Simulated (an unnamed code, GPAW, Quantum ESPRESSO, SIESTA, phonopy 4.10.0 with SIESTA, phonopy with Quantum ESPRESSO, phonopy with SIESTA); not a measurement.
# LaTa (Pm-3m): modes at Γ in several programs, part 2 of 2

Aim: the zone-centre modes of LaTa (Pm-3m) from the forces on displaced atoms, in more than one program.

Quantum ESPRESSO 7.5; DFT PBE, plane waves, GBRV ultrasoft pseudopotentials (first level; the others are named where they enter).

So far, highest optical zone-centre mode (no LO-TO term) (cm⁻¹): step 5 (from forces to phonons, Quantum ESPRESSO PBE (own cell)) 121; step 8 (force constants by phonopy, SIESTA PBE DZP (own cell)) 132.

The structure was built from a prototype and need not be the compound's stable phase.

### 11. Displaced cells, SIESTA PBE DZP

This step: DFT PBE, numerical atomic orbitals (DZP), PseudoDojo norm-conserving pseudopotentials converted to PSML (SIESTA 5.4.2).

Input file forces.py:

```python
import os
import numpy as np
from ase.io import read, write
from ase.units import Rydberg
from ase.calculators.siesta import Siesta
from ase.calculators.siesta.parameters import Species
from glob import glob

def calculator(label):
    return Siesta(label='siesta', directory=label, command='mpirun -n 4 siesta < PREFIX.fdf > PREFIX.out', xc='PBE', basis_set='DZP',
                  energy_shift=0.02 * Rydberg, mesh_cutoff=800 * Rydberg, spin='non-polarized', pseudo_path=os.path.abspath('pseudo'), symlink_pseudos=True,
                  species=[Species(symbol=e, basis_set='DZP', pseudopotential=e + '.psml') for e in ['La', 'Ta']],
                  fdf_arguments={'kgrid.MonkhorstPack': ['12 0 0 0.0', '0 12 0 0.0', '0 0 12 0.0'], 'SCF.DM.Tolerance': 1e-6, 'MaxSCFIterations': 200, 'SCF.MustConverge': True,
                                 'ElectronicTemperature': '0.1 eV', 'SCF.Mixer.Weight': 0.2, 'SCF.Mixer.History': 8, 'Diag.ParallelOverK': True,
                                 'Grid.CellSampling': ['0.5 0.5 0.0', '0.5 0.0 0.5', '0.0 0.5 0.5']})

forces = []
for name in sorted(glob('POSCAR-*')):
    atoms = read(name, format='vasp')
    atoms.calc = calculator(name.replace('POSCAR', 'disp'))
    forces.append(atoms.get_forces())
    print(name, 'energy', round(atoms.get_potential_energy(), 6), 'eV  largest force', round(float(abs(forces[-1]).max()), 5), 'eV/A', flush=True)
np.save('forces.npy', np.array(forces))
```

Input file POSCAR:

```
La Ta
 1.0000000000000000
     3.6987914000000002    0.0000000000000000    0.0000000000000000
     0.0000000000000000    3.6987914000000002    0.0000000000000000
     0.0000000000000000    0.0000000000000000    3.6987914000000002
 La  Ta 
   1   1
Direct
  0.0000000000000000  0.0000000000000000  0.0000000000000000
  0.5000000000000000  0.5000000000000000  0.5000000000000000
```

Input file displace.py:

```python
import phonopy
from phonopy.interface.calculator import read_crystal_structure, write_supercells_with_displacements

cell, info = read_crystal_structure('POSCAR', interface_mode='vasp')
ph = phonopy.Phonopy(cell, supercell_matrix=[1, 1, 1], primitive_matrix='P')
ph.generate_displacements(distance=0.02)
write_supercells_with_displacements('vasp', ph.supercell, ph.supercells_with_displacements)
ph.save('phonopy_disp.yaml')
print(len(ph.supercells_with_displacements), 'displaced supercells of', len(ph.supercell), 'atoms')
```

Launch:

```
python displace.py
python forces.py
```

Numbers from this step:

- net force left over, by displaced cell: 2.20e-4, 2.10e-4 eV/Å

The largest force component is 0.081 eV/Å.

### 12. From forces to phonons, SIESTA PBE DZP

Input file phonons.py:

```python
import numpy as np
import phonopy

ph = phonopy.load('phonopy_disp.yaml', produce_fc=False, is_nac=False)
f = np.load('forces.npy')
ph.forces = f - f.mean(axis=1, keepdims=True)
ph.produce_force_constants()
ph.symmetrize_force_constants()
ph.run_qpoints([[0, 0, 0]])
print('THz', np.round(ph.qpoints.frequencies[0], 3))
ph.set_irreps([0, 0, 0], degeneracy_tolerance=0.05)
ph.show_irreps()
```

Launch:

```
python phonons.py
```

Numbers from this step:

- highest optical zone-centre mode (no LO-TO term): 117.9 cm⁻¹
- lowest optical zone-centre mode: 117.9 cm⁻¹

No LO-TO term; unit eigenvectors of the mass-weighted matrix. Modes at Γ, with each element's share of the kinetic energy:

| mode | frequency (cm⁻¹) | symmetry | La % | Ta % |
| --- | --- | --- | --- | --- |
| 1 | 0.0 | T1u | 43 | 57 |
| 2 | 0.0 | T1u | 43 | 57 |
| 3 | 0.0 | T1u | 43 | 57 |
| 4 | 117.9 | T1u | 57 | 43 |
| 5 | 117.9 | T1u | 57 | 43 |
| 6 | 117.9 | T1u | 57 | 43 |

The highest optical mode goes from 121 cm⁻¹ in the first level to 118 cm⁻¹ in the same cell.

### 13. Side by side: Quantum ESPRESSO PBE GBRV ultrasoft 40 (own cell) and SIESTA PBE DZP

The SIESTA run has an energy shift of 0.02 Ry.

Numbers from this step:

```yaml
root_mean_square_difference: 3.53 cm⁻¹
largest_difference: 3.53 cm⁻¹
```

Optical modes, paired by symmetry label. Frequencies side by side, by row:

| q (reciprocal lattice) | mode | Quantum ESPRESSO PBE GBRV ultrasoft 40 (own cell) (cm⁻¹) | SIESTA PBE DZP (cm⁻¹) |
| --- | --- | --- | --- |
| 0 0 0 | 4 | 121.4 | 117.9 |
| 0 0 0 | 5 | 121.4 | 117.9 |
| 0 0 0 | 6 | 121.4 | 117.9 |

The largest difference on the solved modes is 3.5 cm⁻¹, 2.9 % of the first level's highest frequency, on a mode that goes from 121 to 118 cm⁻¹.

### 14. All levels side by side

Results are set side by side.

Optical modes at the zone centre, no LO-TO term. Levels:

| level | volume (Å³/atom) | highest (cm⁻¹) | median (cm⁻¹) | lowest optical (cm⁻¹) | imaginary modes |
| --- | --- | --- | --- | --- | --- |
| Quantum ESPRESSO PBE GBRV ultrasoft 40 (own cell) | 25.3 | 121.4 | 121.4 | 121.4 | 0 |
| SIESTA PBE DZP (own cell) | 25.51 | 132.4 | 132.4 | 132.4 | 0 |
| SIESTA PBE DZP | 25.3 | 117.9 | 117.9 | 117.9 | 0 |

The highest mode spans 117.9 to 132.4 cm⁻¹ over the rows.

### 15. Outcome

| Property | Result |
| --- | --- |
| space group after relaxation | Pm-3m |
| highest and lowest optical mode, Quantum ESPRESSO PBE GBRV ultrasoft 40 (own cell) | 121 and 121 cm⁻¹ |
| highest and lowest optical mode, SIESTA PBE DZP (own cell) | 132 and 132 cm⁻¹ |
| highest and lowest optical mode, SIESTA PBE DZP | 118 and 118 cm⁻¹ |
| highest optical zone-centre mode (no LO-TO term) (first level) | 121.4 cm⁻¹ |

In words: With Quantum ESPRESSO PBE the optical modes of LaTa at the zone centre lie at 121 cm⁻¹, so it is stable at Γ. In the first level's cell, SIESTA PBE DZP misses Quantum ESPRESSO PBE GBRV ultrasoft 40 by 2.9 % of its highest frequency (root mean square). Each in its own relaxed cell, SIESTA PBE DZP misses Quantum ESPRESSO PBE GBRV ultrasoft 40 by 9.0 % of its highest frequency (root mean square). No phonons were obtained from GPAW PBE dzp. No row of the table has an imaginary mode at the zone centre; other wavevectors were not solved. These are harmonic frequencies at zero temperature: anharmonic shifts and linewidths and thermal expansion are left out. Spin-orbit coupling is left out, which can matter for the heavy elements here. In a metal the frequencies hang on the k mesh and the smearing, most of all near Kohn anomalies. The structure is a hypothetical one, built on a prototype. The electrons are smeared by 0.1 eV in the forces, which acts like an electron temperature; in a metal or semimetal, modes can move by several per cent with it and with the k mesh.

[Host names and launcher messages were left out of these logs when they were recorded.]

[Logs are printed without paths, hosts, clocks, repeated set-up lines and the standing remarks that a program may print on its own settings, such as how far it seeks lower states.]

[Hosts, paths, dates, database ids (printed as entryN), source tags and the programs' standing remarks are cut or masked in the printed files.]
